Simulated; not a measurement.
# W(100) / 1 × (1 V(100), 1 W(100)) / W(100): do interface resistances add?

Do coherent reflections add up in W(100) / 1 × (1 V(100), 1 W(100)) / W(100)?

Method: plane-wave DFT, PBE, PAW files; ballistic transport by layer matching (Landauer), zero bias; PAW set soft_1, in the first sound run; inputs show where later runs differ.

## (1) The structure

The cell holds 12 atoms: 11 W and 1 V. Its edges and angles: a = 3.165 Å, b = 3.165 Å, c = 18.790 Å, α = 90.0°, β = 90.0°, γ = 90.0°. It derives from W and V. Regions: lead, 11 atoms (11 W); films, 1 atom (1 V). The structure is stacked along c, and the current runs across the ab planes.

## (2) With 1 film

The film is laid into the lead at the lead's in-plane lattice, and the cell closes on the lead's own image. The mesh across the current, 24×24, is finer than the density's, because channels open and close sharply across the zone. Energies from -1 to 1 eV in steps of 0.036 eV cover the slope of the Fermi function at 300 K, so the program can form a conductance.

input.yaml reads:

```yaml
crystal:
  lattice:
    - [3.1648, 0.0, 0.0]
    - [0.0, 3.1648, 0.0]
    - [0.0, 0.0, 18.7895976282]
  atoms:
    - { symbol: W, position: [0.0, 0.0, 0.0421084057] }
    - { symbol: W, position: [0.5, 0.5, 0.1263252171] }
    - { symbol: W, position: [0.0, 0.0, 0.2105420285] }
    - { symbol: W, position: [0.5, 0.5, 0.2947588399] }
    - { symbol: W, position: [0.0, 0.0, 0.3789756514] }
    - { symbol: V, position: [0.5, 0.5, 0.4578915943] }
    - { symbol: W, position: [0.0, 0.0, 0.5368075372] }
    - { symbol: W, position: [0.5, 0.5, 0.6210243486] }
    - { symbol: W, position: [0.0, 0.0, 0.7052411601] }
    - { symbol: W, position: [0.5, 0.5, 0.7894579715] }
    - { symbol: W, position: [0.0, 0.0, 0.8736747829] }
    - { symbol: W, position: [0.5, 0.5, 0.9578915943] }
kpoints:
  mp_grid: { grid: [12, 12, 2] }
hamiltonian:
  xc: pbe
  pseudopotentials: { kind: paw, paw: { folder: soft_1 } }
scf:
  occupations: { method: fermi_dirac, width: 0.1 }
output:
  transmission: { leads: [[0, 1]], kmesh: [24, 24], e_range: [-1.0, 1.0], de: 0.036 }
  write_potential: true
  write_density: true
  volumetric_format: npy
  elf: true
```

Launch:

```console
dft run input.yaml --threads 4 --pin off --max-ram 8192MiB --backend cpu --events-out ev --progress --plain --runs-dir out
```

Numbers of over 12 decimals in the logs are rounded to 6 here.

What it wrote:

```text
Engine: dft, x86_64-unknown-linux-gnu
Pseudopotentials: kind: paw
Pseudopotential: W, paw, valence charge 14, recommended cutoff 420 eV (normal), soft_1/W.paw
Pseudopotential: V, paw, valence charge 13, recommended cutoff 420 eV (normal), soft_1/V.paw
Functional definition: PBE
  parameter kappa = 0.804
  parameter beta = 0.066725
  exchange = pbe_x(kappa = kappa, mu = beta*pi^2/3)
  correlation = pbe_c(beta = beta)
Crystal: 12 atoms, lattice volume = 188.196 Å³
Basis set: ecut = 420 eV, 3703 PW (Γ)
Bands: 101, of which v1, the nominal top of the filled ones, is band 84 counted from 1 (83 counted from 0)
Symmetry: 16 space group operations
Space group: P4/mmm (ITA 123), of the structure as read, at distance tolerance 5.7e-5 Å
k-points: 56 of 288
Non-local potential: W, projectors of the file, l = 0: 3, l = 1: 2, l = 2: 2, l = 3: 1
Non-local potential: V, projectors of the file, l = 0: 3, l = 1: 2, l = 2: 3, l = 3: 1
PAW form: soft (Blöchl's): semilocal exchange-correlation on the pseudo side does not see the compensation charge
PAW one-centre angular grid: W, 590 points (default); XC on 64 Gauss nodes
PAW one-centre angular grid: V, 590 points (default); XC on 64 Gauss nodes
Initial density: superposition of atomic densities (chi_scale 0.1, normalization cell, long waves of neutral atoms (reshape's long-wave potential 4.23 eV rms, cloud 3.15 Å wide))
Initial wavefunctions: pseudopotential atomic-orbital guess
Functional: x = pbe(κ = 0.804, μ = 0.219515), c = pbe(β = 0.066725)
SCF iter   1: F=—  HF=-117176.759468 eV  |F-HF|=—  |Δ(HF+E_count)|=         —  Δρ=2.56e-1  dr2=7.77e2  ethr=3.10e-3  ⟨swp⟩=4.5  Hψ=20637  notcnv=0  defer=12
preconditioner: auto → Kerker (q_TF=auto, 2.674 Å⁻¹)  [metal: Δε(μ)=0.014 eV  Ē_g=5.257 eV  σ=0.100 eV  W_gap=0.03  n_scr=58 (ndim 8)  ℏωp=22.8 eV  f_vac=0.000  D(μ)=8.72/eV (n_scr^D=88)]
SCF iter   2: F=—  HF=-117161.693788 eV  |F-HF|=—  |Δ(HF+E_count)|=    1.51e1  Δρ=6.37e-2  dr2=4.68e1  ethr=3.10e-3  ⟨swp⟩=3.4  Hψ=12228  notcnv=0  defer=130
SCF iter   3: F=—  HF=-117159.150770 eV  |F-HF|=—  |Δ(HF+E_count)|=    2.54e0  Δρ=3.58e-2  dr2=2.39e1  ethr=3.10e-3  ⟨swp⟩=2.8  Hψ=10621  notcnv=0  defer=46
SCF iter   4: F=—  HF=-117157.975194 eV  |F-HF|=—  |Δ(HF+E_count)|=    1.18e0  Δρ=6.47e-3  dr2=2.07e0  ethr=3.10e-3  ⟨swp⟩=3.2  Hψ=11588  notcnv=0  defer=51
SCF iter   5: F=—  HF=-117157.910390 eV  |F-HF|=—  |Δ(HF+E_count)|=   6.48e-2  Δρ=2.14e-3  dr2=1.47e-1  ethr=1.24e-3  ⟨swp⟩=2.6  Hψ=6890  notcnv=0  defer=50
SCF iter   6: F=—  HF=-117157.906218 eV  |F-HF|=—  |Δ(HF+E_count)|=   4.17e-3  Δρ=8.39e-4  dr2=2.50e-3  ethr=8.78e-5  ⟨swp⟩=1.5  Hψ=5911  notcnv=0  defer=39
SCF iter   7: F=—  HF=-117157.906048 eV  |F-HF|=—  |Δ(HF+E_count)|=   1.70e-4  Δρ=1.51e-4  dr2=7.95e-4  ethr=1.50e-6  ⟨swp⟩=2.0  Hψ=9899  notcnv=0  defer=27
SCF iter   8: F=—  HF=-117157.906027 eV  |F-HF|=—  |Δ(HF+E_count)|=   2.09e-5  Δρ=7.29e-5  dr2=5.56e-5  ethr=4.76e-7  ⟨swp⟩=1.0  Hψ=5647  notcnv=0  defer=27
SCF iter   9: F=—  HF=-117157.905980 eV  |F-HF|=—  |Δ(HF+E_count)|=   4.75e-5  Δρ=1.51e-5  dr2=2.11e-6  ethr=3.33e-8  ⟨swp⟩=1.8  Hψ=5780  notcnv=0  defer=23
SCF iter  10: F=-117157.905980 eV  HF=-117157.905980 eV  |F-HF|=2.83e-8  |Δ(HF+E_count)|=   1.71e-7  Δρ=2.63e-6  dr2=3.35e-8  ethr=5.99e-11  ⟨swp⟩=4.9  Hψ=16727  notcnv=0
SCF 1 converged in 10 iterations: F = -117157.905980 eV  dr2 = 3.35e-8
  greatest PAW one-centre occupation: 1.000 electrons in one spin orbital (limit 2), on the V atom at site 5 (counted from 0), in its partial waves of l = 0
transmission: 222 of 2184 steps passed
transmission: 438 of 2184 steps passed
[...]
transmission: 2184 of 2184 steps passed
SCF converged after 10 iterations
Free energy (F): -117157.905980 eV
Harris-Foulkes:  -117157.905980 eV  (|F-HF|=2.83e-8)
Internal energy: -117157.739790 eV  (E = F + TS)
E sigma→0 (E₀):  -117157.822885 eV
Entropy (-TS):   -0.166190 eV (-13.849 meV/atom)
Fermi energy:    21.876805 eV
--- Per-component energies (eV) ---
  E_band       = -1073.441070
  E_kinetic    = 4934.580279
  E_local      = -6969.043235  (includes V_loc(G=0)·N_el)
  E_nonlocal   = -199.366880
  E_hartree    = 2925.520802
  E_xc         = -3060.527604
  E_vxc        = -2691.329188  (∫ρ·V_xc dr)
  E_paw        = -95481.535149  (= ΣΔE_a)
  E_vpaw       = -1999.325224  (= ΣTr[D̂ρ^β])
  E_aug_tail   = 0.002612  (compensation charges beyond the density's cutoff)
  E_ewald      = -19307.370614
  E_smearing   = -0.166190  (= −TS)
  E_closure    = 0.000000  (closes the sum)
  Σ components = -117157.905980   (vs F -117157.905980, Δ=0.00e0)
--- Band table (eV; the first three rows and the last of 56) ---
  k-point 0: bands = [... 80 lower, 21.3470, 21.4571, 21.4571, 21.4858, 21.7470, 21.7470, 21.9615, 22.0066, ... 13 higher]
  k-point 1: bands = [... 80 lower, 21.4594, 21.5093, 21.5427, 21.5427, 22.0693, 22.0693, 22.1364, 22.1364, ... 13 higher]
  k-point 2: bands = [... 80 lower, 21.4884, 21.6684, 21.7135, 21.7400, 21.9969, 22.0269, 22.3410, 22.3527, ... 13 higher]
  k-point 55: bands = [... 80 lower, 22.3288, 22.3288, 22.4118, 22.4118, 23.6973, 23.8861, 24.0063, 24.1202, ... 13 higher]
--- Transmission ---
  basis      : 89 plane waves across, 24 finite elements along
  points     : 91, standing for a mesh of 24 x 24
  filling    : by the input's occupations and mesh, since the crystals that have channels conduct as metals do. If one of these is a semiconductor, that mesh has misplaced its level
  energies   : 56 from -1.000000 to 0.980000 eV about the Fermi level, 0.036000 eV apart; the leads are filled to 0.000000 eV, and channels, transmission and decay are at 0.008000 eV
  crystal 0  : W1, at the sites [0, 1], period 1.5824 Å, over 17.41 Å; its Hamiltonian steps by up to 2.6 meV
    offset         : up to 0.0000 Å between an atom of the period and one for which it stands
    filled         : 28.9 meV under the level at which it is neutral
    channels       : 1.232639e0 a spin
    conductance    : 9.4618e14 S/m² at 300 K; may be off by some 0.0 % by where its bands' edges are placed, 6.7 % from the k-mesh, 2.4 % from the distance to neutral
    slowest decay  : 0.0239 /Å at (0.2917, 0.2500)
  junction   : crystal 0 to crystal 0, -0.70 to 16.51 Å
    transmission   : 8.805673e-1 a spin
    conductance    : 6.7984e14 S/m² at 300 K (7.0885e14 on every other point, 6.7841e14 on every other energy)
    error estimate : 0.2 % from the energy spacing and 0.0 % from band edges of the leads and from resonances (wavevectors taken as independent; lower de), 6.7 % from the k-mesh, 0.7 % from the steps of its leads' Hamiltonians or their offsets (lay more layers), 0.6 % from the distance to neutral
    resistance     : 4.1407e-4 Ω µm² beyond half of each lead's own
```

Wall time 2 min (4 threads of Intel Xeon 6975P-C (Granite Rapids), shared host); peak memory 1.2 GiB; 7 min of CPU time.

This run has no spin polarisation, although V can carry a moment.

This step gave:

```
free energy                                                                : -117157.9060 eV
energy at zero smearing                                                    : -117157.8229 eV
Fermi energy                                                               : 21.88 eV
cell area                                                                  : 10.02 Å²
step of the lead's potential                                               : 2.6 meV
ballistic conductance of the lead                                          : 9.46e14 S/m²
estimated errors of the lead's conductance                                 : 0, 6.7, 2.4 % (band edges, k-mesh, distance from neutral)
lead conductance per cell                                                  : 1.223 G₀
conductance of the junction                                                : 6.80e14 S/m²
junction conductance per cell                                              : 0.8788 G₀
estimated errors of the junction's conductance                             : 0.2, 0, 6.7, 0.7, 0.6 % (energy step, band edges, k-mesh, leads' steps, distance from neutral)
area resistance that the stack adds (contact term taken off, spin by spin) : 0.4141 fΩ m²
```

Per spin. The transmission, zone mean by energy, zero at the Fermi level:

```
energy (eV)  transmission, zone mean
     -1.000                     1.09
     -0.964                     1.06
     -0.892                     1.07
     -0.856                     1.06
     -0.784                     1.03
     -0.748                     1.02
     -0.676                    0.985
     -0.640                    0.962
     -0.568                    0.937
     -0.532                    0.928
     -0.460                    0.889
     -0.424                    0.874
     -0.352                    0.849
     -0.316                    0.850
     -0.244                    0.868
     -0.208                    0.867
     -0.136                    0.869
     -0.100                    0.869
     -0.028                    0.876
      0.008                    0.881
      0.080                    0.903
      0.116                    0.913
      0.188                    0.990
      0.224                     1.03
      0.296                     1.07
      0.332                     1.11
      0.404                     1.19
      0.440                     1.24
      0.512                     1.32
      0.548                     1.35
      0.620                     1.45
      0.656                     1.48
      0.728                     1.63
      0.764                     1.66
      0.836                     1.69
      0.872                     1.73
      0.944                     1.85
      0.980                     1.89
```

Per spin. Table of open channels, zone mean, lead by energy, zero at the Fermi level:

```
energy (eV)  open channels, zone mean, lead
     -1.000                            1.32
     -0.964                            1.28
     -0.892                            1.27
     -0.856                            1.26
     -0.784                            1.29
     -0.748                            1.25
     -0.676                            1.27
     -0.640                            1.23
     -0.568                            1.17
     -0.532                            1.19
     -0.460                            1.16
     -0.424                            1.15
     -0.352                            1.15
     -0.316                            1.16
     -0.244                            1.18
     -0.208                            1.18
     -0.136                            1.21
     -0.100                            1.16
     -0.028                            1.16
      0.008                            1.23
      0.080                            1.30
      0.116                            1.32
      0.188                            1.42
      0.224                            1.53
      0.296                            1.60
      0.332                            1.66
      0.404                            1.82
      0.440                            1.86
      0.512                            1.86
      0.548                            1.84
      0.620                            1.98
      0.656                            2.05
      0.728                            2.16
      0.764                            2.12
      0.836                            2.13
      0.872                            2.16
      0.944                            2.25
      0.980                            2.27
```

Transmission over k1 and k2. At 0.0080 eV from the Fermi level.

Ten even steps from '0' (0.00) to '9' (3.71):
```
551000000079797000000015
310000000024642000000001
000000000025452000000000
000000000045554000000000
000000000224642200000000
000000002234443220000000
000000022234443222000000
000000222344444322200000
300002223344444332220000
972242334456765443324227
894554444468986444445549
776456444479997444465467
894554444468986444445549
972242334456765443324227
300002223344444332220000
000000222344444322200000
000000022234443222000000
000000002234443220000000
000000000224642200000000
000000000045554000000000
000000000025452000000000
310000000024642000000001
551000000079797000000015
553000000398789300000035
```
Columns: k1 (b1) from -0.5 to 0.458; rows upwards: k2 (b2) from -0.5 to 0.458.

Open channels over k1 and k2. At 0.0080 eV from the Fermi level.

Ten even steps from '0' (0.00) to '9' (4.00):
```
552000000299999200000025
520000000227972200000002
000000000025552000000000
000000000055755000000000
000000000227772200000000
000000002255555220000000
000000022555555522000000
000000222555555522200000
522002255559995555220022
992252555599999555525229
997557555999999955575579
999577555999999955577599
997557555999999955575579
992252555599999555525229
522002255559995555220022
000000222555555522200000
000000022555555522000000
000000002255555220000000
000000000227772200000000
000000000055755000000000
000000000025552000000000
520000000227972200000002
552000000299999200000025
555000000599999500000055
```
Columns: k1 (b1) from -0.5 to 0.458; rows upwards: k2 (b2) from -0.5 to 0.458.

ELF in the ca plane at fractional y = 0.500, with atoms of W and V within 0.2 Å of it. It is the smooth field of the valence electrons, not physical close to the nuclei.

Values, 5 rows by 16 columns, each cell a mean:
```
0.45 0.36 0.31 0.46 0.29 0.38 0.43 0.23 0.46 0.34 0.33 0.46 0.27 0.40 0.42 0.26
0.36 0.41 0.46 0.36 0.49 0.40 0.33 0.48 0.33 0.43 0.44 0.36 0.52 0.39 0.37 0.55
0.30 0.40 0.41 0.26 0.43 0.40 0.29 0.67 0.25 0.41 0.41 0.27 0.45 0.38 0.36 0.48
0.39 0.37 0.39 0.41 0.40 0.37 0.35 0.32 0.39 0.38 0.38 0.41 0.42 0.37 0.38 0.44
0.45 0.41 0.37 0.45 0.35 0.42 0.46 0.33 0.46 0.39 0.39 0.45 0.34 0.43 0.45 0.32
```
Columns run along c (18.8 Å), rows up along a (3.2 Å). Atoms in or near the plane, at fractional coordinates: W at (0.13, 0.50), W at (0.29, 0.50), V at (0.46, 0.50), W at (0.62, 0.50), W at (0.79, 0.50), W at (0.96, 0.50).

Electrostatic potential energy in the ca plane at fractional y = 0.500, with atoms of W and V within 0.2 Å of it. With pseudopotentials it is smooth inside the atoms' cores, unlike the true potential.

Ten even steps from '0' (-24 eV) to '9' (23 eV), each cell a mean:
```
99999999999999999999999999999999999999999999
89997458999854799997579998646899975579998546
69972004898400279962127996101599830038995101
49950002897200069941116994000389610017983000
59961002898300169951116995000499710017984000
89984126999621489984258997313799851259997313
99998779999977899999899999878999987789999878
99999999999999999999999999999999999999999999
```
Columns run along c (18.8 Å; values clipped at the 3rd and 97th percentile), rows up along a (3.2 Å). Atoms in or near the plane, at fractional coordinates: W at (0.13, 0.50), W at (0.29, 0.50), V at (0.46, 0.50), W at (0.62, 0.50), W at (0.79, 0.50), W at (0.96, 0.50).

Valence density in the ca plane at fractional y = 0.500, with atoms of W and V within 0.2 Å of it. It is the smooth field of the valence electrons, not physical close to the nuclei.

Values in units of 1e0 e/Å³, 5 rows by 16 columns, each cell a mean:
```
0.3 0.4 0.4 0.3 0.4 0.3 0.3 0.3 0.3 0.4 0.4 0.3 0.4 0.3 0.3 0.4
0.4 1.6 2.4 0.3 2.7 1.3 0.5 3.9 0.3 1.9 2.1 0.3 2.9 1.0 0.7 3.2
0.5 2.6 3.7 0.3 4.2 2.2 0.9 9.2 0.4 3.1 3.3 0.4 4.6 1.7 1.1 5.1
0.4 1.0 1.5 0.3 1.7 0.8 0.4 1.8 0.3 1.2 1.3 0.3 1.8 0.7 0.5 1.9
0.3 0.3 0.3 0.3 0.3 0.3 0.3 0.2 0.3 0.3 0.3 0.3 0.3 0.3 0.3 0.3
```
Columns run along c (18.8 Å), rows up along a (3.2 Å). Atoms in or near the plane, at fractional coordinates: W at (0.13, 0.50), W at (0.29, 0.50), V at (0.46, 0.50), W at (0.62, 0.50), W at (0.79, 0.50), W at (0.96, 0.50).

The lead's potential steps by 2.6 meV from period to period, small in itself. The program estimates the junction's conductance to 6.7 % from the k-mesh, 0.6 % from the leads' distance from neutral and 0.7 % from their steps.

By hand: 1/G − 1/G_lead = 1/0.6798 − 1/0.9462 = 0.414 fΩ m² with G in 10¹⁵ S/m².

[end of part 1 of 3]

[Logs are printed without paths, hosts, clocks, repeated set-up lines and the standing remarks that a program may print on its own settings, such as how far it seeks lower states.]

[Hosts, paths, dates, database ids (printed as entryN), source tags and the programs' standing remarks are cut or masked in the printed files.]
